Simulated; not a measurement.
# The graphene bilayer (AB) between two gates, part 2 of 2

How do the bands of the graphene bilayer (AB) follow a displacement field between two gates?

Plane-wave DFT, LDA, built-in PAW.

So far, gap, the smaller of path and mesh (eV): step 4 (gated layer, displacement field 0.905 V/nm) 0.0701; step 5 (displacement field 1.81 V/nm) 0.143; step 6 (displacement field 2.71 V/nm) 0.216; step 7 (displacement field 3.62 V/nm) 0.251.

**8. Gated layer, displacement field -1.81 V/nm (continued)**

The density of states has structure finer than the step of the table below, so its rows give means over 0.2 eV, whole bins alone (the curve runs from -3 to 2.05 eV). Peaks (eV: height): -2.64: 1.21, -2.22: 1.36, 1.48: 1.80, 1.90: 1.38.

Table of density of states by energy, zero at the Fermi level of the run, which the smearing sets inside the gap; means over each step:

energy (eV), density of states (states/eV a cell) and a bar:
```
     -2.8       0.79 #########################
     -2.6       0.91 #############################
     -2.4       0.82 ##########################
     -2.2       0.93 ##############################
     -2.0       0.65 #####################
     -1.8       0.51 ################
     -1.6       0.42 #############
     -1.4       0.35 ###########
     -1.2       0.29 #########
     -1.0       0.23 #######
     -0.8       0.18 ######
     -0.6       0.14 ####
     -0.4       0.08 ##
     -0.2       0.06 ##
      0.0       0.01 
      0.2       0.05 #
      0.4       0.08 ##
      0.6       0.14 ####
      0.8       0.20 ######
      1.0       0.28 #########
      1.2       0.39 ############
      1.4       0.85 ###########################
      1.6       0.88 ############################
      1.8       0.91 #############################
```

The gap, the smaller of path and mesh, is 0.143 eV.

**9. The series together**

This step: plane-wave DFT, LDA, built-in PAW; response to a displacement field between two gates.

The potential behind each gate is read from every run and counted from the uncharged case.

This step gave:

| Item | Value |
| --- | --- |
| electrostatic distance between the gates | 8.680 Å |
| geometric distance between the gates | 13.32 Å |

Electron's potential behind the upper gate less behind the lower, less the value without field. Table of step of the electron's potential energy between the gates by displacement field D/eps0:

```tsv
displacement field D/eps0 (V/nm)	step of the electron's potential energy between the gates (eV)
-1.81	-1.57
0.00	0
0.90	0.784
1.81	1.57
2.71	2.36
3.62	3.14
```

The smaller of the gaps on the path and on the k-mesh, counted as 0 under 0.03 eV. Gap against displacement field D/eps0:

```tsv
displacement field D/eps0 (V/nm)	gap (eV)
-1.81	0.143
0.00	0
0.90	0.0701
1.81	0.143
2.71	0.216
3.62	0.251
```

By hand: 3.62 V/nm over the 13.32 Å between the sheets would give 4.82 V in vacuum; the run has 3.14 V, as over 8.68 Å.

**10. The same run with other settings**

This step: plane-wave DFT, LDA, built-in PAW.

An input spoilt on purpose, to show how the run answers: it repeats the earlier run at 0.905 V/nm with scf.occupations from method: fermi_dirac, width: 0.02585 removed, and scf.max_iter set to 80.

The input, input.yaml:

```yaml
crystal:
  lattice:
    - [2.4448107933, 0.0, 0.0]
    - [-1.2224053967, 2.1172682545, 0.0]
    - [0.0, 0.0, 36.7162766663]
  atoms:
    - { symbol: C, position: [0.6666666667, 0.3333333333, 0.454855965] }
    - { symbol: C, position: [0.3333333333, 0.6666666667, 0.4548391481] }
    - { symbol: C, position: [0.0, 0.0, 0.5451608519] }
    - { symbol: C, position: [0.6666666667, 0.3333333333, 0.545144035] }
  periodic: [true, true, false]
  symmetry: { detect: true }
kpoints:
  mp_grid: { grid: [66, 66, 1] }
  band_path:
    path: [[0, 0, 0], [0.5, 0, 0], [0.33333333, 0.33333333, 0], [0, 0, 0]]
    npoints: 16
hamiltonian:
  xc: lda
scf:
  convergence: { dr2_threshold: 1.0e-10 }
  max_iter: 80
output:
  forces: true
  eigenvalues: true
  write_potential: true
  write_density: true
  volumetric_format: npy
external_charges:
  - { charge: 0, barrier: 10, axis: 3, height: 23.516, sigma: 0.25 }
  - { charge: -0.002588, axis: 3, height: 25.016, sigma: 0.5 }
  - { charge: 0, barrier: 10, axis: 3, height: 13.2, sigma: 0.25 }
  - { charge: 0.002588, axis: 3, height: 11.7, sigma: 0.5 }
```

Command:

```bash
> dft run input.yaml --threads 4 --pin off --max-ram 6144MiB --backend cpu --events-out ev --progress --plain --runs-dir out
```

The job ended after 0.01 s (4 threads of Arm Neoverse V2, shared host; peak memory 0.05 GiB).

The program refused the input before any cycle.

The program's message: “Error: YAML parse error: `scf.occupations.method` is required: fixed only where the cell keeps a band gap throughout the run, explicit beside scf.occupations.values (under evaluate: without them), els …”

The fault put into the input: no occupation method.

**11. The same run with other settings**

Another changed input: it repeats the earlier run at 0.905 V/nm with kpoints.mp_grid.grid from [66, 66, 1] to [99, 99, 1], scf.initial_density.chi_scale to 0.1 and basis.xc_grid to 2.

input.yaml, as its differences from that of step 10:

```diff
@@ -13,3 +13,3 @@
 kpoints:
-  mp_grid: { grid: [66, 66, 1] }
+  mp_grid: { grid: [99, 99, 1] }
   band_path:
@@ -20,4 +20,5 @@
 scf:
+  occupations: { method: fermi_dirac, width: 0.02585 }
   convergence: { dr2_threshold: 1.0e-10 }
-  max_iter: 80
+  initial_density: { chi_scale: 0.1 }
 output:
@@ -33 +34,3 @@
   - { charge: 0.002588, axis: 3, height: 11.7, sigma: 0.5 }
+basis:
+  xc_grid: 2
```

Elapsed: 83 s, on 4 threads; peak memory 2.1 GiB.

This step gave:

```
gap along the path                                                                  : 0.06993 eV
smallest direct gap along the path                                                  : 0.06993 eV
gap, the smaller of path and mesh                                                   : 0.06993 eV
potential beyond the upper barrier and gate, less the barrier, from the Fermi level : 4.895 eV
```

Electronic bands along the path, in eV, zero at the Fermi level of the run, which the smearing sets inside the gap:

```tsv
point	band 5	band 6	band 7	band 8	band 9	band 10	band 11	band 12
Γ	-3.03	-3.03	-2.97	-2.97	3.85	4.85	7.42	8.43
halfway	-6.53	-5.53	-5.10	-5.03	5.79	6.72	7.26	7.52
M	-6.50	-6.43	-2.62	-2.23	1.48	1.88	7.61	7.84
halfway	-8.32	-8.24	-2.01	-1.62	1.37	1.58	10.05	10.37
K	-10.80	-10.73	-0.37	-0.04	0.03	0.38	10.32	10.39
halfway	-6.50	-6.42	-5.94	-4.97	6.35	6.44	6.62	7.44
Γ	-3.03	-3.03	-2.97	-2.97	3.85	4.85	7.42	8.43
```

```tsv
quantity	this run	earlier run	difference
gap along the path (eV)	0.06993	0.07012	-1.8e-4
smallest direct gap along the path (eV)	0.06993	0.07012	-1.8e-4
potential beyond the upper barrier and gate, less the barrier, from the Fermi level (eV)	4.895	4.898	-0.0029
```

Nothing in the table moves by 0.01 in its unit. The run took 11 SCF cycles against 12.

On this path the gap is direct, 0.07 eV, with the valence top at K and the conduction bottom at K.

**12. What came out**

- gap with uncharged gates: none
- electrostatic distance between the gates: 8.68 Å
- geometric distance between the gates: 13.3 Å
- gap at 3.62 V/nm: 0.251 eV

**Reading.** The field opens a gap, 0.25 eV at 3.6 V/nm. The layers screen the field: the voltage is that of a vacuum gap 4.6 Å narrower than the real distance. The gates are charged sheets behind model barriers, not atoms. Gaps are the smaller of those on the path and on the mesh; band edges between these points would make them smaller still. In an AB bilayer of this kind the bands near K take a Mexican-hat shape, so the gap lies off K and is smaller than the splitting there.

[Logs are printed without paths, hosts, clocks, repeated set-up lines and the standing remarks that a program may print on its own settings, such as how far it seeks lower states.]

[Hosts, paths, dates, database ids (printed as entryN), source tags and the programs' standing remarks are cut or masked in the printed files.]

[Maps of the electrostatic potential energy from the program leave out the sawtooth potential of an applied field or a dipole correction, so their vacuum need not be flat; planar profiles and work functions include it.]
